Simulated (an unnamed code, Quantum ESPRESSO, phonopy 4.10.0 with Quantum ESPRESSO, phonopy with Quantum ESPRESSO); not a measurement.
# Cs3SI (Pm-3m): what a setting does to phonons from forces

Wanted: convergence of finite-displacement phonons of Cs3SI (Pm-3m).

Calculated with Quantum ESPRESSO 7.5; DFT LDA, scalar-relativistic, plane waves, JTH PAW pseudopotentials (first level).

Report form: the programs' logs are mostly left out.

The structure was built from a prototype and need not be the compound's stable phase.

## Step 1: The structure

The structure is cubic, space group Pm-3m (No. 221). The conventional cell has a = 6.669 Å, b = 6.669 Å, c = 6.669 Å, α = 90.00°, β = 90.00°, γ = 90.00°. Nearest to I lie 12 Cs at 4.72 Å. Nearest to S lie 6 Cs at 3.33 Å. Nearest to Cs lie 2 S at 3.33 Å and 8 Cs at 4.72 Å and 4 I at 4.72 Å. Farther neighbours and most contacts between anions are not listed.

## Step 2: A first look

A cheap run with smearing and empty bands tells whether the crystal has a gap, which sets the smearing width and the k meshes later on.

This step: DFT LDA, scalar-relativistic, plane waves, PAW; PAW set soft_1 (unnamed code).

The input, input.yaml:

```yaml
crystal:
  lattice:
    - [6.669, 0.0, 0.0]
    - [0.0, 6.669, 0.0]
    - [0.0, 0.0, 6.669]
  atoms:
    - { symbol: I, position: [0.0, 0.0, 0.0] }
    - { symbol: S, position: [0.5, 0.5, 0.5] }
    - { symbol: Cs, position: [0.5, 0.5, 0.0] }
    - { symbol: Cs, position: [0.5, 0.0, 0.5] }
    - { symbol: Cs, position: [0.0, 0.5, 0.5] }
kpoints:
  mp_grid: { grid: [4, 4, 4] }
hamiltonian:
  xc: lda
  pseudopotentials: { kind: paw, paw: { folder: soft_1 }, xc_functional: pbe }
scf:
  occupations: { method: gaussian, width: 0.1 }
output:
  forces: true
  stress: true
  eigenvalues: true
```

Run with:

```
dft run input.yaml --threads 4 --pin off --max-ram 9216MiB --backend cpu --events-out ev --progress --plain --runs-dir out
```

Elapsed: 2.4 s, on 4 threads of Arm Neoverse V2, shared host; peak memory 0.59 GiB; 7.5 s of CPU time.

Worked out from the results:

```yaml
pressure: -1.087 GPa
gap_on_the_k_mesh: 0.8218 eV
volume_per_atom: 59.32 Å³
```

A gap of 0.82 eV opens on this mesh, so the crystal is taken as an insulator; the start stands at -1.1 GPa.

## Step 3: Relaxing the cell, Quantum ESPRESSO LDA

A level has its own equilibrium cell, which is sought here. Plane waves with JTH PAW potentials: the basis doesn't move with the atoms and converges with the cutoff.

This step: DFT LDA, scalar-relativistic, plane waves, JTH PAW pseudopotentials (Quantum ESPRESSO 7.5).

The input, relax.py:

```python
import os
import numpy as np
from ase.io import read, write
from ase.calculators.espresso import Espresso, EspressoProfile
from ase.constraints import FixSymmetry
from ase.optimize import BFGS
from ase.filters import FrechetCellFilter

def calculator(label):
    return Espresso(profile=EspressoProfile(command='mpirun -n 4 pw.x -nk 4', pseudo_dir=os.path.abspath('pseudo')), directory=label,
                    pseudopotentials={'I': 'I.upf', 'S': 'S.upf', 'Cs': 'Cs.upf'}, kpts=(4, 4, 4),
                    input_data=dict(ecutwfc=70.0, ecutrho=350.0, occupations='smearing', smearing='gaussian', degauss=0.002, conv_thr=1e-10,
                                    mixing_beta=0.7, electron_maxstep=200, tprnfor=True, tstress=True, disk_io='none'))

atoms = read('POSCAR')
atoms.set_constraint(FixSymmetry(atoms, symprec=1e-3))
atoms.calc = calculator('relax')
opt = BFGS(FrechetCellFilter(atoms), trajectory='relax.traj')
if not opt.run(fmax=0.002, steps=80):
    raise RuntimeError('relaxation not converged')
print('cell', atoms.cell.cellpar().round(4), 'volume per atom', round(atoms.get_volume() / len(atoms), 4))
```

The input, POSCAR:

```
I  S  Cs
 1.0000000000000000
     6.6689999999999996    0.0000000000000000    0.0000000000000000
     0.0000000000000000    6.6689999999999996    0.0000000000000000
     0.0000000000000000    0.0000000000000000    6.6689999999999996
 I   S   Cs 
   1   1   3
Direct
  0.0000000000000000  0.0000000000000000  0.0000000000000000
  0.5000000000000000  0.5000000000000000  0.5000000000000000
  0.5000000000000000  0.5000000000000000  0.0000000000000000
  0.5000000000000000  0.0000000000000000  0.5000000000000000
  0.0000000000000000  0.5000000000000000  0.5000000000000000
```

Run with:

```
python relax.py
```

Step by step:

```
step  energy less that of the first step (eV)  volume (Å³)
   1                                   0.0000       296.61
   2                                  -0.0060       295.65
   3                                  -0.1049       262.22
   4                                  -0.1071       266.55
   5                                  -0.1071       265.98
```

```
conventional cell, symmetrised  before  after   change
                         a (Å)   6.669  6.431   -3.6 %
                         b (Å)   6.669  6.431   -3.6 %
                         c (Å)   6.669  6.431   -3.6 %
              volume (Å³/atom)   59.32  53.20  -10.3 %
```

The relaxed structure:

```xyz
5
Lattice="6.4311 0.0000 0.0000 0.0000 6.4311 0.0000 0.0000 0.0000 6.4311" Properties=species:S:1:pos:R:3 pbc="T T T"
I     0.0000    0.0000    0.0000
S     3.2156    3.2156    3.2156
Cs    3.2156    3.2156    0.0000
Cs    3.2156    0.0000    3.2156
Cs    0.0000    3.2156    3.2156
```

Worked out from the results:

```
volume per atom : 53.20 Å³
```

The cutoff is raised for this step, since the stress converges more slowly than the forces and a low one would shrink the cell.

## Step 4: Displaced cells, cutoff 52 Ry

At the zone centre all cells move alike, so single atoms of the unit cell are moved, by 0.02 Å along the few directions that symmetry leaves unlike.

The input, forces.py:

```python
import os
import numpy as np
from ase.io import read, write
from ase.calculators.espresso import Espresso, EspressoProfile
from glob import glob

def calculator(label):
    return Espresso(profile=EspressoProfile(command='mpirun -n 4 pw.x -nk 4', pseudo_dir=os.path.abspath('pseudo')), directory=label,
                    pseudopotentials={'I': 'I.upf', 'S': 'S.upf', 'Cs': 'Cs.upf'}, kpts=(4, 4, 4),
                    input_data=dict(ecutwfc=52.0, ecutrho=260.0, occupations='smearing', smearing='gaussian', degauss=0.002, conv_thr=1e-10,
                                    mixing_beta=0.7, electron_maxstep=200, tprnfor=True, tstress=False, disk_io='none'))

forces = []
for name in sorted(glob('POSCAR-*')):
    atoms = read(name, format='vasp')
    atoms.calc = calculator(name.replace('POSCAR', 'disp'))
    forces.append(atoms.get_forces())
    print(name, 'energy', round(atoms.get_potential_energy(), 6), 'eV  largest force', round(float(abs(forces[-1]).max()), 5), 'eV/A', flush=True)
np.save('forces.npy', np.array(forces))
```

The input, POSCAR:

```
I  S  Cs
 1.0000000000000000
     6.4311056000000031    0.0000000000000000    0.0000000000000000
     0.0000000000000000    6.4311056000000031    0.0000000000000000
     0.0000000000000000    0.0000000000000000    6.4311056000000031
 I   S   Cs 
   1   1   3
Direct
  0.0000000000000000  0.0000000000000000  0.0000000000000000
  0.5000000000000000  0.5000000000000000  0.5000000000000000
  0.5000000000000000  0.5000000000000000  0.0000000000000000
  0.5000000000000000  0.0000000000000000  0.5000000000000000
  0.0000000000000000  0.5000000000000000  0.5000000000000000
```

The input, displace.py:

```python
import phonopy
from phonopy.interface.calculator import read_crystal_structure, write_supercells_with_displacements

cell, info = read_crystal_structure('POSCAR', interface_mode='vasp')
ph = phonopy.Phonopy(cell, supercell_matrix=[1, 1, 1], primitive_matrix='P')
ph.generate_displacements(distance=0.02)
write_supercells_with_displacements('vasp', ph.supercell, ph.supercells_with_displacements)
ph.save('phonopy_disp.yaml')
print(len(ph.supercells_with_displacements), 'displaced supercells of', len(ph.supercell), 'atoms')
```

Run with:

```
python displace.py
python forces.py
```

The largest force components lie between 0.0047 and 0.056 eV/Å; forces this small want a tight SCF. The forces are taken at 52 Ry, well under the cutoff of the relaxation, so they carry a larger basis error.

## Step 5: Force constants by phonopy, cutoff 52 Ry

Forces over shifts give the constants, symmetry fills in the rest, and the drift of the forces is removed so that the acoustic modes vanish at Γ.

The input, phonons.py:

```python
import numpy as np
import phonopy

ph = phonopy.load('phonopy_disp.yaml', produce_fc=False, is_nac=False)
f = np.load('forces.npy')
ph.forces = f - f.mean(axis=1, keepdims=True)
ph.produce_force_constants()
ph.symmetrize_force_constants()
ph.run_qpoints([[0, 0, 0]])
print('THz', np.round(ph.qpoints.frequencies[0], 3))
ph.set_irreps([0, 0, 0], degeneracy_tolerance=0.05)
ph.show_irreps()
```

Run with:

```
python phonons.py
```

Numbers from this step:

| Property | Result |
| --- | --- |
| highest optical zone-centre mode (no LO-TO term) | 164.5 cm⁻¹ |
| lowest optical zone-centre mode | -36.34 cm⁻¹ |

No LO-TO term; unit eigenvectors of the mass-weighted matrix. Modes at Γ, with each element's share of the kinetic energy (negative means imaginary):

```
mode  frequency (cm⁻¹)  symmetry  I %  S %  Cs %
   1             -36.3       T1u   43    4    52
   2             -36.3       T1u   43    4    52
   3             -36.3       T1u   43    4    52
   4             -28.9       T2u    0    0   100
   5             -28.9       T2u    0    0   100
   6             -28.9       T2u    0    0   100
   7               0.0       T1u   23    6    71
   8               0.0       T1u   23    6    71
   9               0.0       T1u   23    6    71
  10              29.9       T1u   34   17    49
  11              29.9       T1u   34   17    49
  12              29.9       T1u   34   17    49
  13             164.5       T1u    0   72    27
  14             164.5       T1u    0   72    27
  15             164.5       T1u    0   72    27
```

Displacements in mode 1 (-36.3 cm⁻¹), the largest set to 1:
```
I1  -0.03  0.42  1.00
S2  -0.02  0.27  0.63
Cs3  0.02 -0.31  0.33
Cs4  0.02  0.14 -0.72
Cs5 -0.01 -0.31 -0.72
```

Displacements in mode 15 (164.5 cm⁻¹), the largest set to 1:
```
I1   0.00  0.00 -0.01
S2   0.00 -0.28  1.00
Cs3  0.00 -0.01 -0.30
Cs4  0.00  0.08  0.03
Cs5  0.00 -0.01  0.03
```

The lowest optical mode at Γ is imaginary, 36i cm⁻¹.

## Step 6: Forces on displaced atoms, cutoff 16 Ry

The cutoff sets the plane-wave basis or, with atomic orbitals, the real-space grid on which the energy ripples as atoms move; second derivatives magnify both errors, so it is scanned.

Changes to forces.py since step 4:

```diff
@@ -9,3 +9,3 @@
                     pseudopotentials={'I': 'I.upf', 'S': 'S.upf', 'Cs': 'Cs.upf'}, kpts=(4, 4, 4),
-                    input_data=dict(ecutwfc=52.0, ecutrho=260.0, occupations='smearing', smearing='gaussian', degauss=0.002, conv_thr=1e-10,
+                    input_data=dict(ecutwfc=16.0, ecutrho=80.0, occupations='smearing', smearing='gaussian', degauss=0.002, conv_thr=1e-10,
                                     mixing_beta=0.7, electron_maxstep=200, tprnfor=True, tstress=False, disk_io='none'))
```

POSCAR is that of step 4.

displace.py is that of step 4.

Run with:

```
python displace.py
python forces.py
```

The largest force components lie between 0.0043 and 0.061 eV/Å; forces this small want a tight SCF.

## Step 7: From forces to phonons, cutoff 16 Ry

phonons.py is that of step 5.

Run with:

```
python phonons.py
```

The highest optical mode goes from 164 cm⁻¹ in the first run to 170 cm⁻¹ in the same cell.

## Step 8: The two compared: Quantum ESPRESSO LDA JTH PAW 52 (own cell) and Quantum ESPRESSO LDA JTH PAW 16

Both runs label their modes, so like is set beside like.

Numbers from this step:

```
root-mean-square difference : 4.03 cm⁻¹
largest difference          : 6 cm⁻¹
```

Optical modes, paired by symmetry label. Frequencies side by side, by row:

```
q (reciprocal lattice)  mode  Quantum ESPRESSO LDA JTH PAW 52 (own cell) (cm⁻¹)  Quantum ESPRESSO LDA JTH PAW 16 (cm⁻¹)
                 0 0 0     1                                             -36.34                                  -32.03
                 0 0 0     2                                             -36.34                                  -32.03
                 0 0 0     3                                             -36.34                                  -32.03
                 0 0 0     4                                             -28.93                                  -25.92
                 0 0 0     5                                             -28.93                                  -25.92
                 0 0 0     6                                             -28.93                                  -25.92
                 0 0 0    10                                              29.88                                   28.71
                 0 0 0    11                                              29.88                                   28.71
                 0 0 0    12                                              29.88                                   28.71
                 0 0 0    13                                              164.5                                   170.5
                 0 0 0    14                                              164.5                                   170.5
                 0 0 0    15                                              164.5                                   170.5
```

The largest difference on the solved modes is 6.0 cm⁻¹, 3.6 % of the first level's highest frequency, on a mode that goes from 164 to 170 cm⁻¹.

## Step 9: Forces on displaced atoms, cutoff 24 Ry

Changes to forces.py since step 6:

```diff
@@ -9,3 +9,3 @@
                     pseudopotentials={'I': 'I.upf', 'S': 'S.upf', 'Cs': 'Cs.upf'}, kpts=(4, 4, 4),
-                    input_data=dict(ecutwfc=16.0, ecutrho=80.0, occupations='smearing', smearing='gaussian', degauss=0.002, conv_thr=1e-10,
+                    input_data=dict(ecutwfc=24.0, ecutrho=120.0, occupations='smearing', smearing='gaussian', degauss=0.002, conv_thr=1e-10,
                                     mixing_beta=0.7, electron_maxstep=200, tprnfor=True, tstress=False, disk_io='none'))
```

POSCAR is that of step 6.

displace.py is that of step 6.

Run with:

```
python displace.py
python forces.py
```

The largest force components lie between 0.0046 and 0.058 eV/Å; forces this small want a tight SCF.

## Step 10: Force constants by phonopy, cutoff 24 Ry

phonons.py is that of step 7.

Run with:

```
python phonons.py
```

The highest optical mode goes from 164.5 cm⁻¹ in the first run to 166.4 cm⁻¹ in the same cell.

## Step 11: Side by side: Quantum ESPRESSO LDA JTH PAW 52 (own cell) and Quantum ESPRESSO LDA JTH PAW 24

Modes are paired by rank here, not by symmetry.

Numbers from this step:

| Item | Value |
| --- | --- |
| root-mean-square difference | 1.19 cm⁻¹ |
| largest difference | 1.97 cm⁻¹ |

Mode numbers are those of the first run; the acoustic modes at Γ are left out. Frequencies side by side, by row:

```
q (reciprocal lattice)  mode  Quantum ESPRESSO LDA JTH PAW 52 (own cell) (cm⁻¹)  Quantum ESPRESSO LDA JTH PAW 24 (cm⁻¹)
                 0 0 0     1                                             -36.34                                  -37.58
                 0 0 0     2                                             -36.34                                  -37.58
                 0 0 0     3                                             -36.34                                  -37.58
                 0 0 0     4                                             -28.93                                  -28.61
                 0 0 0     5                                             -28.93                                  -28.61
                 0 0 0     6                                             -28.93                                  -28.61
                 0 0 0    10                                              29.88                                   29.57
                 0 0 0    11                                              29.88                                   29.57
                 0 0 0    12                                              29.88                                   29.57
                 0 0 0    13                                              164.5                                   166.4
                 0 0 0    14                                              164.5                                   166.4
                 0 0 0    15                                              164.5                                   166.4
```

The largest difference on the solved modes is 1.97 cm⁻¹, 1.2 % of the first level's highest frequency.

## Step 12: Displaced cells, cutoff 32 Ry

Changes to forces.py since step 9:

```diff
@@ -9,3 +9,3 @@
                     pseudopotentials={'I': 'I.upf', 'S': 'S.upf', 'Cs': 'Cs.upf'}, kpts=(4, 4, 4),
-                    input_data=dict(ecutwfc=24.0, ecutrho=120.0, occupations='smearing', smearing='gaussian', degauss=0.002, conv_thr=1e-10,
+                    input_data=dict(ecutwfc=32.0, ecutrho=160.0, occupations='smearing', smearing='gaussian', degauss=0.002, conv_thr=1e-10,
                                     mixing_beta=0.7, electron_maxstep=200, tprnfor=True, tstress=False, disk_io='none'))
```

POSCAR is that of step 9.

displace.py is that of step 9.

Run with:

```
python displace.py
python forces.py
```

The largest force components lie between 0.0047 and 0.056 eV/Å; forces this small want a tight SCF.

## Step 13: Force constants by phonopy, cutoff 32 Ry

phonons.py is that of step 10.

Run with:

```
python phonons.py
```

The highest optical mode goes from 164.5 cm⁻¹ in the first run to 164.4 cm⁻¹ in the same cell.

## Step 14: Side by side: Quantum ESPRESSO LDA JTH PAW 52 (own cell) and Quantum ESPRESSO LDA JTH PAW 32

Worked out from the results:

| Quantity | Value |
| --- | --- |
| root-mean-square difference | 0.1 cm⁻¹ |
| largest difference | 0.18 cm⁻¹ |

Mode numbers are those of the first run; the acoustic modes at Γ are left out. Frequencies side by side, by row:

```
q (reciprocal lattice)  mode  Quantum ESPRESSO LDA JTH PAW 52 (own cell) (cm⁻¹)  Quantum ESPRESSO LDA JTH PAW 32 (cm⁻¹)
                 0 0 0     1                                             -36.34                                  -36.26
                 0 0 0     2                                             -36.34                                  -36.26
                 0 0 0     3                                             -36.34                                  -36.26
                 0 0 0     4                                             -28.93                                  -28.91
                 0 0 0     5                                             -28.93                                  -28.91
                 0 0 0     6                                             -28.93                                  -28.91
                 0 0 0    10                                              29.88                                   30.06
                 0 0 0    11                                              29.88                                   30.06
                 0 0 0    12                                              29.88                                   30.06
                 0 0 0    13                                              164.5                                   164.4
                 0 0 0    14                                              164.5                                   164.4
                 0 0 0    15                                              164.5                                   164.4
```

The largest difference on the solved modes is 0.18 cm⁻¹, 0.11 % of the first level's highest frequency.

(Continued in part 2 of 2.)

[Host names and launcher messages were left out of these logs when they were recorded.]

[Logs are printed without paths, hosts, clocks, repeated set-up lines and the standing remarks that a program may print on its own settings, such as how far it seeks lower states.]

[Hosts, paths, dates, database ids (printed as entryN), source tags and the programs' standing remarks are cut or masked in the printed files.]
